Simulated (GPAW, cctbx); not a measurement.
## Bonding in beta Ga2O3 as X-rays see it

Question: by how much does bonding change the X-ray structure factors of beta Ga2O3, how firmly does DFT give the change, and what does a routine refinement make of it?

The start was typed in with rough parameters and relaxed. All numbers below are calculated.

### 1. Find the equilibrium geometry

The density hangs on the geometry, so cell and atoms are relaxed first, with the symmetry held. The cutoff is set higher than for the density because stress converges slowly with plane waves.

Settings: GPAW 26.7.0, PBE, 900 eV, 6×4×6 k-points (along the axes of the calculation cell), Fermi–Dirac width 0.05 eV, BFGS to 0.03 eV/Å.

```text
cell
1.0
     0.000000000    3.080000000    0.000000000
    -1.400191396    0.000000000    5.700558223
     6.200000000   -1.540000000    0.000000000
Ga O
4 6
Direct
0.090000000 0.795000000 0.180000000
0.910000000 0.205000000 0.820000000
0.659000000 0.314000000 0.318000000
0.341000000 0.686000000 0.682000000
0.165000000 0.110000000 0.330000000
0.835000000 0.890000000 0.670000000
0.173000000 0.563000000 0.346000000
0.827000000 0.437000000 0.654000000
0.496000000 0.257000000 0.992000000
0.504000000 0.743000000 0.008000000
```

```console
$ OMP_NUM_THREADS=1 mpirun -n 8 gpaw python run.py > gpaw.log
```

```text
BFGS:    0      -60.765722        0.622988
BFGS:    1      -60.798363        0.533795
BFGS:    2      -60.842273        0.369770
BFGS:    3      -60.853627        0.323187
...
BFGS:    9      -60.887985        0.079729
BFGS:   10      -60.888440        0.056596
BFGS:   11      -60.888620        0.028564
cell  3.1137 5.9358 6.4629  103.33 103.94 90.00
volume 112.611 A^3, largest force 0.023 eV/A, largest stress 0.13 GPa
```

After 11 steps the volume has changed by +3.4 % and the energy by -0.123 eV; the largest stress left is 0.13 GPa. It took 7.4 min on 8 cores of Arm Neoverse V2 (shared host), peak memory 3.1 GiB.

Relaxed structure: C2/m (no. 12), a = 12.5452 Å, b = 3.1137 Å, c = 5.9358 Å, α = 90.00°, β = 103.74°, γ = 90.00°.

```
atom  mult.       x    y       z
 Ga1      4  0.5912  1/2  0.7960
 Ga2      4  0.6593    0  0.3157
  O1      4  0.6675  1/2  0.1116
  O2      4  0.6733  1/2  0.5602
  O3      4  0.9968  1/2  0.2551
```

### 2. The all-electron density

X-rays see the whole electron density, so the PAW density is rebuilt with its core regions. Subtracting spherical free atoms from the same code cancels the cores and leaves the deformation density Δρ, the part due to bonding.

Settings: PBE, 550 eV, 6×4×6 k-points (along the axes of the calculation cell), Fermi–Dirac width 0.05 eV; primitive cell of 10 atoms.

```console
$ OMP_NUM_THREADS=1 mpirun -n 8 gpaw python run.py > gpaw.log
```

```text
|iter:   1|       0s |  -68.028827 | -0.17 |       |
|iter:   2|       2s |  -65.783293 | -1.62 | -0.67 |
|iter:   3|       4s |  -59.737242 | -0.48 | -0.73 |
...
|iter:   8|      14s |  -59.731495c| -5.93 | -3.30 |
|iter:   9|      16s |  -59.731496c| -7.26 | -4.14c|
|iter:  10|      18s |  -59.731496c| -7.83c| -4.51c|
```

```text
gpts.py:43: UserWarning: Initial realspace grid (18,35,35) inconsistent with symmetries.
gpts.py:43: UserWarning: Initial realspace grid (18,35,35) inconsistent with symmetries.
gpts.py:43: UserWarning: Initial realspace grid (18,35,35) inconsistent with symmetries.
gpts.py:43: UserWarning: Initial realspace grid (18,35,35) inconsistent with symmetries.
gpts.py:43: UserWarning: Initial realspace grid (18,35,35) inconsistent with symmetries.
gpts.py:43: UserWarning: Initial realspace grid (18,35,35) inconsistent with symmetries.
gpts.py:43: UserWarning: Initial realspace grid (18,35,35) inconsistent with symmetries.
gpts.py:43: UserWarning: Initial realspace grid (18,35,35) inconsistent with symmetries.
gpts.py:70: UserWarning: Using symmetrized grid: (35,35,35).
gpts.py:70: UserWarning: Using symmetrized grid: (35,35,35).
gpts.py:70: UserWarning: Using symmetrized grid: (35,35,35).
gpts.py:70: UserWarning: Using symmetrized grid: (35,35,35).
gpts.py:70: UserWarning: Using symmetrized grid: (35,35,35).
gpts.py:70: UserWarning: Using symmetrized grid: (35,35,35).
gpts.py:70: UserWarning: Using symmetrized grid: (35,35,35).
gpts.py:70: UserWarning: Using symmetrized grid: (35,35,35).
grid (70, 70, 70)  electrons 172.000  moved by bonding 2.890 e
deformation density beyond 0.5 A of the nuclei: max 0.289, min -0.125 e/A^3
atom        x       y       z   Voronoi charge  moment
Ga1    0.0912  0.7960  0.1824      0.519       0.00
Ga2    0.9088  0.2040  0.8176      0.519       0.00
Ga3    0.6593  0.3157  0.3186      0.481       0.00
Ga4    0.3407  0.6843  0.6814      0.481       0.00
O 5    0.1675  0.1116  0.3350     -0.345       0.00
O 6    0.8325  0.8884  0.6650     -0.345       0.00
O 7    0.1733  0.5601  0.3466     -0.318       0.00
O 8    0.8267  0.4399  0.6534     -0.318       0.00
O 9    0.4968  0.2551  0.9935     -0.337       0.00
O 10   0.5032  0.7449  0.0065     -0.337       0.00
mean inner potential of superposed free atoms 17.400 V
total magnetic moment 0.000 muB
```

Deformation density in a plane through the shortest contact of the Ga atom at the origin, in 0.01 e/Å³ (clipped at ±99); x from -1.6 to 3.5 Å, y from 2.4 down to -2.4 Å:

```text
 -1   5   5  13  14   3  -6  -8  -5  -2  -2  -4  -8 -11  -9  -2
  6  17   .   .   9   6  -1  -4  -4  -3  -4  -8 -11  -1   . -10
  7  17   .   .   1   5  -1  -3  -4  -4  -6 -10  -9   .   .  -5
  1   7   7  17  17   5  -3  -4  -3  -3  -3  -5 -10  -4  -4 -11
 -3   0   4   6  -1  -7  -9  -6   0   3   6  10   4  -7 -11  -9
 -4  -5  -7  -9  -1   .  -9  -5   9  10   .  12  13   2  -5  -5
 -4  -7 -10  -5   .   .   .  -4  15   .   .   .   6   3  -2  -4
 -3  -6  -9 -10  -3   .  -7  -5   9   8   .  10  11   2  -3  -4
 -2  -4  -6  -8 -10 -10 -10  -5   0   6  10  13   4  -5  -7  -4
 -1  -3  -4  -5  -6  -7  -6  -5  -4  -3  -4  -8  -9 -10 -10  -1
 -1  -3  -3  -3  -3  -3  -3  -4  -5  -8 -10   0   .   .  -9   5
 -2  -3  -2  -1   0   0  -1  -3  -4  -8 -10  -2   .   .  -9   4
 -3  -2   1   4   6   5   1  -1  -3  -6  -8 -11  -8  -9  -9  -1
```

Atoms in or within 0.15 Å of the plane: Ga (2.6, -1.8), Ga (0.0, 0.0), O (1.9, 0.0), O (-0.7, 1.8) Å. Dots mark points within about 0.45 Å of a nucleus; large values next to them are atomic features.

O gains most (-0.33 e) and Ga loses most (+0.50 e), in averages over each element's sites, as electronegativity suggests. Such charges fall far short of formal ones, since overlapping free atoms already put density on their neighbours. Along the shortest contact from the Ga atom at the map's origin, Ga–O at 1.89 Å, Δρ is +0.08 e/Å³ at the midpoint and highest, +0.20, 1.28 Å from Ga (points within 0.5 Å of a nucleus left out): little sits at the middle, as in a polar contact, whose build-up shifts to the more electronegative atom. At the midpoints of other shortest contacts it is -0.02 (O–O, 2.65 Å) and +0.01 (Ga–Ga, 3.11 Å) e/Å³. Point values carry grid noise of about 0.01 e/Å³. The run needed 10 iterations, 29 s.

### 3. From the density to structure factors

The Fourier components of Δρ, added to those of the free atoms, give the static X-ray structure factors; the Mott–Bethe relation turns them into the Fourier components V of the potential that fast electrons feel.

```text
static structure factors of the conventional cell: F in electrons, V (Mott-Bethe) in volts
   h  k  l      d  |F| table  |F| free   |F| DFT   change   |V| free  |V| DFT  change %
   2  0  0  6.0930     3.043     3.036     3.062    0.026     0.160    0.140    -12.3
   0  0  1  5.7658    19.443    19.423    19.460    0.037     0.899    0.874     -2.8
  -2  0  1  4.7952    37.060    37.030    37.346    0.316     1.634    1.486     -9.0
   2  0  1  3.7651    33.009    33.055    32.597   -0.457     1.184    1.316     11.1
   4  0  0  3.0465   133.475   133.581   132.543   -1.038     4.479    4.675      4.4
   1  1  0  3.0168    30.470    30.493    30.180   -0.313     1.016    1.074      5.7
  -4  0  1  3.0046   149.713   149.723   149.702   -0.020     5.281    5.284      0.1
  -2  0  2  2.8843   129.132   129.152   128.541   -0.611     4.349    4.452      2.4
   0  0  2  2.8829   159.487   159.511   158.863   -0.649     5.370    5.480      2.0
  -1  1  1  2.7400    79.845    79.871    79.195   -0.676     2.476    2.579      4.2
   1  1  1  2.6107   169.975   169.916   169.162   -0.754     5.258    5.363      2.0
   3  1  0  2.4712    16.980    17.320    13.206   -4.114     1.056    0.545    -48.4
   4  0  1  2.4627   152.785   152.574   152.712    0.139     4.835    4.818     -0.4
  -3  1  1  2.4005   142.931   142.746   142.157   -0.589     4.204    4.273      1.6
```

The largest X-ray change is -4.11 e on 310, 23.8 % of |F|. For electrons V goes as (Z − F)/g², so a change of F counts against Z − F, which is small at low angle and wherever the atoms' terms cancel: |V| of 310 moves by -48.4 % (1.06 to 0.55 V) against -23.8 % in |F|. The last three rows still change by up to 4.11 e; the table stops while the angles are still low. The tabulated Hartree–Fock atoms differ from the free DFT atoms by up to 0.34 e, so the choice of reference atom matters too.

### 4. The functional ladder

The same geometry is run with other functionals, to see whether the bonding signal is larger than the spread between approximations. Free atoms are LDA for LDA and PBE otherwise; meta-GGAs and hybrids keep PBE cores. Any other changed setting is in the row's label.

| run | ΔF 310 (e) | ΔF 400 (e) | ΔF 111 (e) | q(O) (e) | moved (e) | time |
| --- | --- | --- | --- | --- | --- | --- |
| PBE | -4.114 | -1.038 | -0.754 | -0.333 | 2.890 | 29 s |
| LDA | -3.877 | -1.049 | -0.751 | -0.322 | 2.746 | 29 s |
| RPBE | -4.237 | -1.037 | -0.758 | -0.342 | 2.995 | 29 s |
| r2SCAN | -4.369 | -1.124 | -0.851 | -0.362 | 3.109 | 74 s |
| PBE 300 eV | -3.219 | -0.962 | -0.645 | -0.302 | 3.402 | 15 s |
| PBE 750 eV | -4.128 | -1.040 | -0.756 | -0.333 | 2.876 | 46 s |
| PBE 3×2×3 | -4.148 | -1.037 | -0.756 | -0.335 | 2.909 | 12 s |
| PBE 150 eV (unsound) | +2.347 | -0.530 | +0.024 | -0.197 | 6.825 | 7.3 s |

At the base's settings ΔF(310) spans -4.369 to -3.877 e, a spread of 12 % of the PBE value; over the three listed reflections the spread is at most 13 %, so sign and size hold across the functionals. The run marked unsound (cutoff far too low) misses ΔF(310) by 6.461 e. Times are from shared hosts.

### 5. Refining ordinary atoms against data with bonding

Routine crystallography fits spherical atoms. To see the bias, intensities are simulated from tabulated atoms plus the DFT change ΔF, so that bonding alone can misfit (7368 reflections of the full sphere, merged to the counts below, to 0.4 Å, 1.5 % proportional noise plus counting noise, assumed isotropic U as listed, Δρ smeared by the mean U) and refined with cctbx over different ranges.

```csv
range,data,R1,GooF,U Ga1 (true 0.0085),U Ga2 (true 0.0085),U O1 (true 0.0127),U O2 (true 0.0127),largest shift (Å),"Δρ max, min (e/Å³)"
all data,2019,0.0109,1.15,0.0085,0.0085,0.0127,0.0126,0.0006,"0.69, -0.47"
"low resolution, d > 0.84",239,0.0076,2.13,0.0083,0.0084,0.0125,0.0124,0.0019,"0.26, -0.17"
"high order, d < 0.75",1686,0.0130,0.95,0.0085,0.0085,0.0127,0.0126,0.0007,"0.44, -0.39"
"occupancies free, d > 0.7",400,0.0075,1.30,0.0086,0.0085,0.0144,0.0146,0.0015,"0.23, -0.21"
```

With all data GooF is 1.15, diluted by the many high-angle data; the misfit shows at low resolution; the top residual peak lies 0.31 Å from O and 1.91 Å from Ga. No U is off by more than 3 s.u. at low resolution. With Ga1 held at 1 and the scale free, the other occupancies refine to Ga2 0.998(0.001), O1 1.041(0.005), O2 1.044(0.005) and O3 1.051(0.005), on sites that are all full: they absorb part of the misfit, and only ratios to the fixed site mean anything.

### 6. Answer

Bonding moves 2.89 e in the primitive cell of beta Ga2O3 and changes the structure factors of the conventional cell in the table above by at most 4.11 e (310, 23.8 %). The shortest bond, Ga–O, has Δρ = +0.08 e/Å³ at its midpoint, low for a shared bond; with the charge transfer this is a polar contact. At the base's settings ΔF(310) spans -4.369 to -3.877 e, a spread of 12 % of the PBE value; over the three listed reflections the spread is at most 13 %, so sign and size hold across the functionals. With all data GooF is 1.15, diluted by the many high-angle data. Limits: static density, frozen cores, no spin–orbit coupling.

[Outputs are excerpts: Python notices, other lines and further rows are left out; steps that failed or that the build refused (PBEsol, TPSS) are not shown.]

[Logs are printed without paths, hosts, clocks, repeated set-up lines and the standing remarks that a program may print on its own settings, such as how far it seeks lower states.]
